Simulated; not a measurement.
# Collinear magnetic orders of 1 ML Fe on Os(0001), fcc site, 2 substrate layers

Aim: find out whether 1 ML Fe on Os(0001), fcc site, 2 substrate layers carries moments, and which collinear order costs least.

Program: an electronic-structure code. Level of theory: PBE; plane-wave spin-polarised DFT, collinear, PAW, relaxation of atoms; PAW set soft_1. Results are calculated unless marked as measured.

Report form: the programs' logs are mostly left out.

## Step 1: Set-up

The cell holds 3 atoms: 2 Os and 1 Fe. Its edges and angles: a = 2.734 Å, b = 2.734 Å, c = 18.260 Å, α = 90.0°, β = 90.0°, γ = 120.0°. pseudomorphic film on a typed substrate lattice, hard-sphere layer spacings, unrelaxed, 14 A of vacuum. Vacuum lies along c.

As a file:

```cif
data_structure
_symmetry_space_group_name_H-M 'P 1'
_symmetry_Int_Tables_number 1
_cell_length_a 2.7341
_cell_length_b 2.7341
_cell_length_c 18.2598
_cell_angle_alpha 90.000
_cell_angle_beta 90.000
_cell_angle_gamma 120.000
_cell_volume 118.21
loop_
_atom_site_label
_atom_site_type_symbol
_atom_site_fract_x
_atom_site_fract_y
_atom_site_fract_z
_atom_site_occupancy
Os1 Os 0.00000 0.00000 0.38336 1
Os2 Os 0.66667 0.33333 0.50164 1
Fe3 Fe 0.33333 0.66667 0.61664 1
```

## Step 2: Coarse relaxation

The atoms that the input leaves free are moved downhill until their forces fall under the threshold; the cell stays fixed.

input.yaml

```yaml
crystal:
  lattice:
    - [2.7341, 0.0, 0.0]
    - [-1.36705, 2.3678, 0.0]
    - [0.0, 0.0, 18.25976]
  atoms:
    - { symbol: Os, position: [0.0, 0.0, 0.383357] }
    - { symbol: Os, position: [0.666667, 0.333333, 0.501641] }
    - { symbol: Fe, position: [0.333333, 0.666667, 0.616643], spin: 2.8 }
magnetization:
  spin_polarized: true
kpoints:
  mp_grid: { grid: [12, 12, 1] }
hamiltonian:
  xc: pbe
  pseudopotentials: { kind: paw, paw: { folder: soft_1 } }
scf:
  occupations: { method: fermi_dirac, width: 0.1 }
  lower_state_search: "off"
relax:
  adjacent_minimum: "off"
  f_tol: 0.05
  max_steps: 40
```

Command:

```console
$ dft run input.yaml --threads 4 --pin off --max-ram 8192MiB --backend cpu --events-out ev --progress --plain --runs-dir out
```

The job ended after 17 s (4 threads of Arm Neoverse V1, shared host; peak memory 0.45 GiB).

Step by step:

```tsv
step	energy less that of the first step (eV)	largest force component (eV/Å)
1	0.0000	0.6224
2	0.0107	0.9025
3	-0.0184	0.1010
4	-0.0179	0.0936
5	-0.0188	0.0006
```

Relaxation steps 2, 4 were tried and not accepted.

The run keeps the 6 symmetry operations that it works with, so distortions that break them were not tested.

The atoms that moved most (Å):

```tsv
atom	dx	dy	dz	length
Os2	0.000	0.000	-0.031	0.031
Os1	0.000	0.000	0.028	0.028
```

Final coordinates:

```cif
data_structure
_symmetry_space_group_name_H-M 'P 1'
_symmetry_Int_Tables_number 1
_cell_length_a 2.7341
_cell_length_b 2.7341
_cell_length_c 18.2598
_cell_angle_alpha 90.000
_cell_angle_beta 90.000
_cell_angle_gamma 120.000
_cell_volume 118.21
loop_
_atom_site_label
_atom_site_type_symbol
_atom_site_fract_x
_atom_site_fract_y
_atom_site_fract_z
_atom_site_occupancy
Os1 Os 0.00000 0.00000 0.38486 1
Os2 Os 0.66667 0.33333 0.49993 1
Fe3 Fe 0.33333 0.66667 0.61685 1
```

The relaxation ends 6.3 meV an atom lower, with a largest force component of 6.0e-4 eV/Å.

## Step 3: Relaxing the structure

The relaxation goes on from the geometry reached so far.

input.yaml, the sections that differ from step 2:

```yaml
crystal:
  lattice:
    - [2.73409997, 0.0, 0.0]
    - [-1.36704998, 2.36780003, 0.0]
    - [0.0, 0.0, 18.25976]
  atoms:
    - { symbol: Os, position: [0.0, 0.0, 0.38486357] }
    - { symbol: Os, position: [0.66666667, 0.33333333, 0.49992524] }
    - { symbol: Fe, position: [0.33333333, 0.66666667, 0.61685219], spin: 2.8 }
kpoints:
  mp_grid: { grid: [18, 18, 1] }
relax:
  adjacent_minimum: "off"
  f_tol: 0.01
  max_steps: 60
# magnetization, hamiltonian, scf: as in step 2
```

Run time: 28 s. Hardware: 4 threads; peak memory 0.53 GiB; 1.8 min of CPU time.

No atom moved by 0.005 Å in the relaxation.

## Step 4: Order 1, typed as ferro +

The first start has every moment pointing the same way.

input.yaml, the sections that differ from step 3:

```yaml
crystal:
  lattice:
    - [2.73409997, 0.0, 0.0]
    - [-1.36704998, 2.36780003, 0.0]
    - [0.0, 0.0, 18.25976]
  atoms:
    - { symbol: Os, position: [0.0, 0.0, 0.38492351] }
    - { symbol: Os, position: [0.66666667, 0.33333333, 0.49988823] }
    - { symbol: Fe, position: [0.33333333, 0.66666667, 0.61682925], spin: 2.8 }
checkpoint:
  write: ground.run
  compress: false
  write_wavefunctions: false
  write_every: 100000
# magnetization, kpoints, hamiltonian, scf: as in step 3
# relax: removed
```

The job ended after 9.4 s (4 threads; peak memory 0.48 GiB; 36 s of CPU time).

Site moment by atom:

```tsv
atom	site moment (μB)
Os1	-0.15
Os2	-0.12
Fe3	2.71
```

The run ends ferromagnetic, with moments up to 2.71 μB.

## Step 5: Run 2 (antiferro q=(0,1/2,0) +−)

Wavevectors q are in fractions of the reciprocal vectors of the first cell as typed.

Now an order with opposed moments, at the same cutoff and smearing.

This order needs a doubled cell of 6 atoms.

input.yaml, the sections that differ from step 4:

```yaml
crystal:
  lattice:
    - [2.73409997, 0.0, 0.0]
    - [-2.73409996, 4.73560006, 0.0]
    - [0.0, 0.0, 18.25976]
  atoms:
    - { symbol: Os, position: [0.0, 0.0, 0.38492351] }
    - { symbol: Os, position: [0.0, 0.5, 0.38492351] }
    - { symbol: Os, position: [0.66666667, 0.166666665, 0.49988823] }
    - { symbol: Os, position: [0.66666667, 0.666666665, 0.49988823] }
    - { symbol: Fe, position: [0.33333333, 0.333333335, 0.61682925], spin: 2.8 }
    - { symbol: Fe, position: [0.33333333, 0.833333335, 0.61682925], spin: -2.8 }
kpoints:
  mp_grid: { grid: [18, 9, 1] }
output:
  write_density: true
  write_potential: true
  elf: true
  volumetric_format: npy
# magnetization, hamiltonian, scf, checkpoint: as in step 4
```

Elapsed: 38 s, on 4 threads; peak memory 1.5 GiB.

Site moment by atom:

```tsv
atom	site moment (μB)
Os1	-0.01
Os2	0.01
Os3	-0.01
Os4	0.01
Fe5	2.64
Fe6	-2.64
```

The run ends antiferromagnetic, with moments up to 2.64 μB, 4.44 meV an atom below the first run in free energy.

## Step 6: The states side by side

Lowest of the starts tried; no proof of the ground state. Ranking, by row:

```tsv
typed order	final state	order kept	energy over the lowest (meV an atom)	energy (meV a magnetic atom)	largest moment (μB)	net moment (μB a cell)	atoms
antiferro q=(0,1/2,0) +-	antiferromagnetic	yes	0	0	2.636	0	6
ferro +	ferromagnetic	yes	4.439	13.32	2.709	2.382	3
```

## Step 7: Summary of results

```
lowest state found                : antiferromagnetic (typed antiferro q=(0,1/2,0) +−)
largest site moment in that state : 2.64 μB
net moment a cell in that state   : 0 μB
next state                        : ferromagnetic, 13.3 meV a magnetic atom higher
```

**Reading.** Of the runs that finished, the antiferromagnetic state from the start «antiferro q=(0,1/2,0) +−» lies lowest, with moments up to 2.64 μB, 13 meV a magnetic atom below the next, a ferromagnetic state. The moments on Fe change by no more than 3 % between the orders, so they keep their size. A coupling run on the lowest state with moments reads a negative rotation (-47 meV a cell at q = (0.35, -0.38, 0.00) of its cell, a point of a coarse mesh), so another order, collinear or not, may lie lower; for orders in the ranking the self-consistent energies outweigh this reading.

Caveats: Only free energies at a smearing of 0.1 eV are compared; with states at the Fermi level the differences shift at zero width. Only the starts of this study were tried; further patterns, canted and longer-period orders are not in the ranking. The program's own search for lower states was off in the run that this rests on.

[Logs and program files are shortened in this print: banners, set-up blocks, solver, clock and traceback lines can be left out without a mark of their own.]

[Logs are printed without paths, hosts, clocks, repeated set-up lines and the standing remarks that a program may print on its own settings, such as how far it seeks lower states.]

[Hosts, paths, dates, database ids (printed as entryN), source tags and the programs' standing remarks are cut or masked in the printed files.]

[Where a cell is said to come from a database of computed structures, the database is the Materials Project.]
